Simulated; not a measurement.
## Barriers and T(E) in SiC/GaN/Cd

Aim: where the metal's Fermi level sits in the semiconductor's gap in SiC/GaN/Cd, and what the stack passes. The semiconductor is SiC zinc blende(111), undoped, with its far face capped by hydrogen, and the metal is Cd hcp(0001), with GaN zinc blende(111) between them (whole bilayers). After relaxation the nearest pair at the metal is Cd–Ga at 3.02 Å, at a slant. The common net has a side of 3.097 Å, which strains the semiconductor by +0.0 %, the layer between by -3.7 % and the metal by +2.2 %, against typed lattice constants near PBE's. The first steps treat the bulk crystals alone.

Method: PBE DFT, plane waves, PAW files, in the first sound run; inputs show where later runs differ.

### Step 1. The starting structure

The structure is cubic, space group F-43m (No. 216). The conventional cell has a = 4.380 Å, b = 4.380 Å, c = 4.380 Å, α = 90.00°, β = 90.00°, γ = 90.00°. Si has 4 C at 1.90 Å nearest. Nearest to C lie 4 Si at 1.90 Å. Farther neighbours are not listed.

As a file:

```cif
data_structure
_symmetry_space_group_name_H-M 'P 1'
_symmetry_Int_Tables_number 1
_cell_length_a 3.0970
_cell_length_b 3.0970
_cell_length_c 7.5866
_cell_angle_alpha 90.000
_cell_angle_beta 90.000
_cell_angle_gamma 120.000
_cell_volume 63.02
loop_
_atom_site_label
_atom_site_type_symbol
_atom_site_fract_x
_atom_site_fract_y
_atom_site_fract_z
_atom_site_occupancy
Si1 Si 0.00000 0.00000 0.00000 1
C2 C 0.00000 0.00000 0.25000 1
Si3 Si 0.33333 0.66667 0.33333 1
C4 C 0.33333 0.66667 0.58333 1
Si5 Si 0.66667 0.33333 0.66667 1
C6 C 0.66667 0.33333 0.91667 1
```

### Step 2. The strained electrode, 6 atoms, electrode SiC zinc blende(111)

The electrode is held to the junction's net and relaxed along the normal; its spacing is used for the ideal lead layers.

Contents of input.yaml:

```yaml
crystal:
  lattice:
    - [3.097, 0.0, 0.0]
    - [-1.5485, 2.6820806755, 0.0]
    - [0.0, 0.0, 7.5866014998]
  atoms:
    - { symbol: Si, position: [0.0, 0.0, 0.0] }
    - { symbol: C, position: [0.0, 0.0, 0.25] }
    - { symbol: Si, position: [0.3333333333, 0.6666666667, 0.3333333333] }
    - { symbol: C, position: [0.3333333333, 0.6666666667, 0.5833333333] }
    - { symbol: Si, position: [0.6666666667, 0.3333333333, 0.6666666667] }
    - { symbol: C, position: [0.6666666667, 0.3333333333, 0.9166666667] }
kpoints:
  mp_grid: { grid: [12, 12, 4] }
scf:
  occupations: { method: fermi_dirac, width: 0.1 }
  max_iter: 150
hamiltonian:
  xc: pbe
relax:
  f_tol: 0.01
  max_steps: 40
  cell: { fix: [a, b, angles] }
```

On the command line:

```
$ dft run input.yaml --threads 4 --pin off --max-ram 16384MiB --backend cpu --events-out ev --progress --plain --runs-dir out
```

Numbers of over 12 decimals in the logs are rounded to 6 here.

The program printed:

```text
Engine: dft, aarch64-unknown-linux-gnu
Pseudopotentials: kind: paw
Pseudopotential: Si, paw, valence charge 4, recommended cutoff 420 eV (normal), Si.paw
Pseudopotential: C, paw, valence charge 4, recommended cutoff 420 eV (normal), C.paw
Functional definition: PBE
  parameter kappa = 0.804
  parameter beta = 0.066725
  exchange = pbe_x(kappa = kappa, mu = beta*pi^2/3)
  correlation = pbe_c(beta = beta)
Crystal: 6 atoms, lattice volume = 63.017 Å³
Basis set: ecut = 420 eV, 1225 PW (Γ), exchange–correlation on 48×48×108 points (8 copies of the dense FFT grid, shifted against one another)
Bands: 18, of which v1, the nominal top of the filled ones, is band 12 counted from 1 (11 counted from 0)
Symmetry: 18 space group operations
Space group: R3m (ITA 160), of the structure as read, at distance tolerance 4.0e-5 Å
k-points: 69 of 576 (time reversal used)
Non-local potential: Si, projectors of the file, l = 0: 2, l = 1: 2, l = 2: 2
Non-local potential: C, projectors of the file, l = 0: 2, l = 1: 2, l = 2: 1
PAW form: soft (Blöchl's): semilocal exchange-correlation on the pseudo side does not see the compensation charge
PAW one-centre angular grid: Si, 110 points (default); XC on 64 Gauss nodes
PAW one-centre angular grid: C, 110 points (default); XC on 64 Gauss nodes
Initial density: superposition of atomic densities (neutral atoms: chi_scale 0, normalization atom), corrected by the library's trained network
Initial wavefunctions: pseudopotential atomic-orbital guess
Functional: x = pbe(κ = 0.804, μ = 0.219515), c = pbe(β = 0.066725)
SCF iter   1: F=—  HF=-2661.480583 eV  |F-HF|=—  |Δ(HF+E_count)|=         —  Δρ=2.38e-3  dr2=3.80e-3  ethr=1.77e-3  ⟨swp⟩=5.7  Hψ=7146  notcnv=0
preconditioner: auto → none  [insulator: Δε(μ)=1.348 eV  Ē_g=11.854 eV  σ=0.100 eV  W_gap=1.00  n_scr=4 (ndim 8)  ℏωp=22.9 eV  f_vac=0.000  D(μ)=0.00/eV (n_scr^D=0)  ε∞_Penn≈4.7]
SCF iter   2: F=—  HF=-2661.480514 eV  |F-HF|=—  |Δ(HF+E_count)|=   6.86e-5  Δρ=5.54e-4  dr2=5.85e-5  ethr=1.58e-5  ⟨swp⟩=2.3  Hψ=2590  notcnv=0
SCF iter   3: F=—  HF=-2661.480679 eV  |F-HF|=—  |Δ(HF+E_count)|=   1.65e-4  Δρ=2.58e-4  dr2=1.20e-5  ethr=2.44e-7  ⟨swp⟩=2.8  Hψ=1980  notcnv=0
iter 4 did not close the SCF: its close was put off for the readings that it lacked (scf_convergence_deferred on its scf_iter line)
SCF iter   4: F=-2661.480725 eV  HF=-2661.480725 eV  |F-HF|=1.88e-7  |Δ(HF+E_count)|=   4.61e-5  Δρ=1.36e-5  dr2=5.17e-8  ethr=5.01e-8  ⟨swp⟩=2.0  Hψ=1946  notcnv=0
iter 5 did not close the SCF: its close was put off for the readings that it lacked (scf_convergence_deferred on its scf_iter line)
SCF iter   5: F=-2661.480725 eV  HF=-2661.480725 eV  |F-HF|=7.41e-10  |Δ(HF+E_count)|=   2.12e-7  Δρ=1.49e-6  dr2=9.24e-10  ethr=2.16e-10  ⟨swp⟩=2.0  Hψ=1968  notcnv=0
SCF iter   6: F=-2661.480725 eV  HF=-2661.480725 eV  |F-HF|=3.09e-11  |Δ(HF+E_count)|=  8.72e-10  Δρ=2.40e-7  dr2=2.16e-11  ethr=3.85e-12  ⟨swp⟩=1.4  Hψ=3467  notcnv=0
SCF 1 converged in 6 iterations: F = -2661.480725 eV  dr2 = 2.16e-11
  greatest PAW one-centre occupation: 0.643 electrons in one spin orbital (limit 2), on the C atom at site 5 (counted from 0), in its partial waves of l = 0
relax step   1: F+E_penalty+E_count = -2661.48072521 eV  Δ(F+E_penalty+E_count) = +0.000e0 eV  max|allowed force component| = 6.019e-4 eV/Å  Δτ_max = 0.0000 Å  P = -0.028 GPa  Ω = 63.017 Å³  fix = [a, b, alpha, beta, gamma]  reactions: a -0.015, b -0.015 GPa  (6 SCF iters, dr2 threshold 1.00e-7 eV, accepted)
Crystal: 6 atoms, lattice volume = 63.013 Å³
Initial density: handed on by an earlier stage of this run
Initial wavefunctions: those handed on with the density
iter 1 solved again at ethr=1.37e-9 eV; its pass at ethr=3.10e-3 eV (dr2=3.29e-7 eV) is discarded
SCF iter   1: F=—  HF=-2661.480711 eV  |F-HF|=—  |Δ(HF+E_count)|=         —  Δρ=2.20e-5  dr2=3.34e-7  ethr=1.37e-9  ⟨swp⟩=2.7  Hψ=6870  notcnv=0
preconditioner: auto → none  [insulator: Δε(μ)=1.373 eV  Ē_g=11.864 eV  σ=0.100 eV  W_gap=1.00  n_scr=4 (ndim 8)  ℏωp=22.9 eV  f_vac=0.000  D(μ)=0.00/eV (n_scr^D=0)  ε∞_Penn≈4.7]
SCF iter   2: F=—  HF=-2661.480735 eV  |F-HF|=—  |Δ(HF+E_count)|=   2.39e-5  Δρ=5.92e-6  dr2=1.72e-8  ethr=1.37e-9  ⟨swp⟩=2.0  Hψ=2070  notcnv=0
iter 3 did not close the SCF: its close was put off for the readings that it lacked (scf_convergence_deferred on its scf_iter line)
SCF iter   3: F=-2661.480735 eV  HF=-2661.480735 eV  |F-HF|=8.64e-11  |Δ(HF+E_count)|=   4.45e-9  Δρ=1.91e-6  dr2=1.30e-9  ethr=7.19e-11  ⟨swp⟩=2.1  Hψ=2054  notcnv=0
iter 4 did not close the SCF: its close was put off for the readings that it lacked (scf_convergence_deferred on its scf_iter line)
SCF iter   4: F=-2661.480735 eV  HF=-2661.480735 eV  |F-HF|=1.64e-11  |Δ(HF+E_count)|=  2.50e-11  Δρ=3.09e-7  dr2=2.37e-11  ethr=5.40e-12  ⟨swp⟩=2.0  Hψ=2072  notcnv=0
iter 5 did not close the SCF: its close was put off for the readings that it lacked (scf_convergence_deferred on its scf_iter line)
SCF iter   5: F=-2661.480735 eV  HF=-2661.480735 eV  |F-HF|=9.09e-13  |Δ(HF+E_count)|=  1.86e-11  Δρ=2.91e-8  dr2=3.26e-13  ethr=1.00e-12  ⟨swp⟩=1.0  Hψ=1242  notcnv=0
iter 6 did not close the SCF: its close was put off for the readings that it lacked (scf_convergence_deferred on its scf_iter line)
SCF iter   6: F=-2661.480735 eV  HF=-2661.480735 eV  |F-HF|=4.55e-13  |Δ(HF+E_count)|=  4.55e-13  Δρ=5.73e-9  dr2=1.10e-14  ethr=1.00e-12  ⟨swp⟩=1.0  Hψ=1242  notcnv=0
SCF iter   7: F=-2661.480735 eV  HF=-2661.480735 eV  |F-HF|=0.00e0  |Δ(HF+E_count)|=  1.36e-12  Δρ=1.24e-9  dr2=7.56e-16  ethr=1.00e-12  ⟨swp⟩=1.0  Hψ=2760  notcnv=0
SCF 2 converged in 7 iterations: F = -2661.480735 eV  dr2 = 7.56e-16
relax step   2: F+E_penalty+E_count = -2661.48073472 eV  Δ(F+E_penalty+E_count) = -9.504e-6 eV  max|allowed force component| = 1.022e-3 eV/Å  Δτ_max = 0.0000 Å  P = -0.011 GPa  Ω = 63.013 Å³  energy of the carried Pulay correction = +8.637e-6 eV  fix = [a, b, alpha, beta, gamma]  reactions: a -0.010, b -0.010 GPa  (7 SCF iters, dr2 threshold 7.10e-9 eV, accepted)
Initial wavefunctions: pseudopotential atomic-orbital guess (no wavefunctions were taken with the density)
iter 1 solved again at ethr=7.88e-8 eV; its pass at ethr=3.10e-3 eV (dr2=1.89e-5 eV) is discarded
SCF iter   1: F=—  HF=-2661.480711 eV  |F-HF|=—  |Δ(HF+E_count)|=         —  Δρ=4.10e-6  dr2=4.73e-9  ethr=7.88e-8  ⟨swp⟩=3.0  Hψ=10492  notcnv=0
eigensolver tolerance schedule: the retry pair's looser diagonalisation over-reported the residual by 3996.91 of it (diagonalisation noise at 0.11 of the residual, at the tolerance the schedule requests for it); recorded, not acted on — ethr = c·dr2/N_el stays at c = 1.0e-1
SCF iter   2: F=—  HF=-2661.480735 eV  |F-HF|=—  |Δ(HF+E_count)|=   2.40e-5  Δρ=2.24e-6  dr2=1.79e-9  ethr=1.97e-11  ⟨swp⟩=3.0  Hψ=2815  notcnv=0
SCF iter   3: F=—  HF=-2661.480735 eV  |F-HF|=—  |Δ(HF+E_count)|=  2.13e-10  Δρ=1.44e-6  dr2=6.54e-10  ethr=7.44e-12  ⟨swp⟩=1.0  Hψ=1242  notcnv=0
SCF iter   4: F=—  HF=-2661.480735 eV  |F-HF|=—  |Δ(HF+E_count)|=  4.27e-11  Δρ=9.20e-7  dr2=2.44e-10  ethr=2.73e-12  ⟨swp⟩=1.0  Hψ=1242  notcnv=0
SCF iter   5: F=—  HF=-2661.480735 eV  |F-HF|=—  |Δ(HF+E_count)|=  1.82e-12  Δρ=7.00e-7  dr2=1.37e-10  ethr=1.02e-12  ⟨swp⟩=1.0  Hψ=1242  notcnv=0
SCF iter   6: F=—  HF=-2661.480735 eV  |F-HF|=—  |Δ(HF+E_count)|=  9.09e-13  Δρ=5.39e-7  dr2=8.16e-11  ethr=1.00e-12  ⟨swp⟩=1.0  Hψ=1242  notcnv=0
iter 7 did not close the SCF: its close was put off for the readings that it lacked (scf_convergence_deferred on its scf_iter line)
SCF iter   7: F=-2661.480735 eV  HF=-2661.480735 eV  |F-HF|=1.82e-12  |Δ(HF+E_count)|=  9.09e-13  Δρ=2.86e-7  dr2=2.31e-11  ethr=1.00e-12  ⟨swp⟩=1.0  Hψ=1242  notcnv=0
iter 8 did not close the SCF: its close was put off for the readings that it lacked (scf_convergence_deferred on its scf_iter line)
SCF iter   8: F=-2661.480735 eV  HF=-2661.480735 eV  |F-HF|=4.55e-13  |Δ(HF+E_count)|=  9.09e-13  Δρ=1.04e-7  dr2=3.04e-12  ethr=1.00e-12  ⟨swp⟩=1.0  Hψ=1242  notcnv=0
iter 9 did not close the SCF: its close was put off for the readings that it lacked (scf_convergence_deferred on its scf_iter line)
SCF iter   9: F=-2661.480735 eV  HF=-2661.480735 eV  |F-HF|=4.55e-13  |Δ(HF+E_count)|=  9.09e-13  Δρ=3.64e-8  dr2=3.63e-13  ethr=1.00e-12  ⟨swp⟩=1.0  Hψ=1242  notcnv=0
iter 10 did not close the SCF: its close was put off for the readings that it lacked (scf_convergence_deferred on its scf_iter line)
SCF iter  10: F=-2661.480735 eV  HF=-2661.480735 eV  |F-HF|=1.36e-12  |Δ(HF+E_count)|=  4.55e-13  Δρ=3.81e-10  dr2=8.67e-17  ethr=1.00e-12  ⟨swp⟩=1.0  Hψ=1242  notcnv=0
SCF iter  11: F=-2661.480735 eV  HF=-2661.480735 eV  |F-HF|=9.09e-13  |Δ(HF+E_count)|=  9.09e-13  Δρ=4.02e-10  dr2=8.26e-17  ethr=1.00e-12  ⟨swp⟩=1.0  Hψ=2766  notcnv=0
SCF 3 converged in 11 iterations: F = -2661.480735 eV  dr2 = 8.26e-17
relax step   3: F+E_penalty+E_count = -2661.48073472 eV  Δ(F+E_penalty+E_count) = +2.274e-12 eV  max|allowed force component| = 1.022e-3 eV/Å  Δτ_max = 0.0000 Å  P = -0.012 GPa  Ω = 63.013 Å³  fix = [a, b, alpha, beta, gamma]  reactions: a -0.011, b -0.011 GPa  stress off target by 1.37e-2 GPa on what of the cell is left free  SCF on the basis re-selected at this cell (its energy is not comparable with the rows above)  (11 SCF iters)
basis re-selected at this cell: Δ(F+E_penalty+E_count) = +2.274e-12 eV, ΔP = -0.000 GPa vs the last step (what re-selecting the basis moved, of the pressure what is left beyond the Pulay correction that the steps carried, after the strain that the cell walked since its last selection, with what the two solves' SCF thresholds leave and, on support functions, any second-order correction that the steps lacked; it is no  [...]
SCF converged after 11 iterations
Free energy (F): -2661.480735 eV
Harris-Foulkes:  -2661.480735 eV  (|F-HF|=9.09e-13)
Internal energy: -2661.480680 eV  (E = F + TS)
E sigma→0 (E₀):  -2661.480708 eV
Entropy (-TS):   -0.000054 eV (-0.009 meV/atom)
Fermi energy:    10.071551 eV
--- Per-component energies (eV) ---
  E_band       = 82.509951
  E_kinetic    = 404.742827
  E_local      = -315.956988  (includes V_loc(G=0)·N_el)
  E_nonlocal   = 154.990211
  E_hartree    = 96.611039
  E_xc         = -315.708293
  E_vxc        = -327.066085  (∫ρ·V_xc dr)
  E_paw        = -1836.062422  (= ΣΔE_a)
  E_vpaw       = -27.422126  (= ΣTr[D̂ρ^β])
  E_aug_tail   = 0.000034  (compensation charges beyond the density's cutoff)
  E_ewald      = -850.097088
  E_smearing   = -0.000054  (= −TS)
  E_closure    = 0.000000  (closes the sum)
  Σ components = -2661.480735   (vs F -2661.480735, Δ=0.00e0)
--- Forces (eV/Å), atoms counted from 1 ---
  atom   1  Si    -0.00000000     0.00000000     0.00102225
  atom   2  C      0.00000000    -0.00000000    -0.00102214
  atom   3  Si    -0.00000000     0.00000000     0.00102225
  atom   4  C      0.00000000    -0.00000000    -0.00102214
  atom   5  Si    -0.00000000     0.00000000     0.00102225
  atom   6  C      0.00000000    -0.00000000    -0.00102214
  max |Σ_I F_I| component: 3.54e-7 eV/Å
--- Stress (GPa, compression-positive) ---
       -0.010601       0.000000      -0.000000
        0.000000      -0.010601      -0.000000
       -0.000000      -0.000000      -0.013740
  P = ⅓ Tr σ = -0.0116 GPa (-0.116 kbar)
--- Relaxed structure (2 steps of the walk, 2 accepted, 1 SCFs on fresh bases) ---
  F+E_penalty+E_count = -2661.48073472 eV   max|allowed force component| = 1.022e-3 eV/Å   (the final SCF, on the basis selected at the relaxed cell)
  cell:  # Å, volume = 63.0125 Å³
    - [3.097000, 0, 0]
    - [-1.548500, 2.682081, 0]
    - [0, 0, 7.586017]
  atoms:
    - { symbol: Si, position: [0, 0, -3.873759538431512e-6] }
    - { symbol: C, position: [0, 0, 0.250004] }
    - { symbol: Si, position: [0.333333, 0.666667, 0.333329] }
    - { symbol: C, position: [0.333333, 0.666667, 0.583337] }
    - { symbol: Si, position: [0.666667, 0.333333, 0.666663] }
    - { symbol: C, position: [0.666667, 0.333333, 0.916671] }
```

Run time: 5.8 s. Hardware: 4 threads of Arm Neoverse V2, shared host; peak memory 0.42 GiB; 22 s of CPU time.

Little changed from the start: no atom moved by 0.005 Å and no cell edge by 0.1 %.

This step gave:

```yaml
free_energy: -2661.4807 eV
fermi_energy: 10.07 eV
pressure: -0.01165 GPa
```

[end of part 1 of 5]

[Logs are printed without paths, hosts, clocks, repeated set-up lines and the standing remarks that a program may print on its own settings, such as how far it seeks lower states.]

[Hosts, paths, dates, database ids (printed as entryN), source tags and the programs' standing remarks are cut or masked in the printed files.]
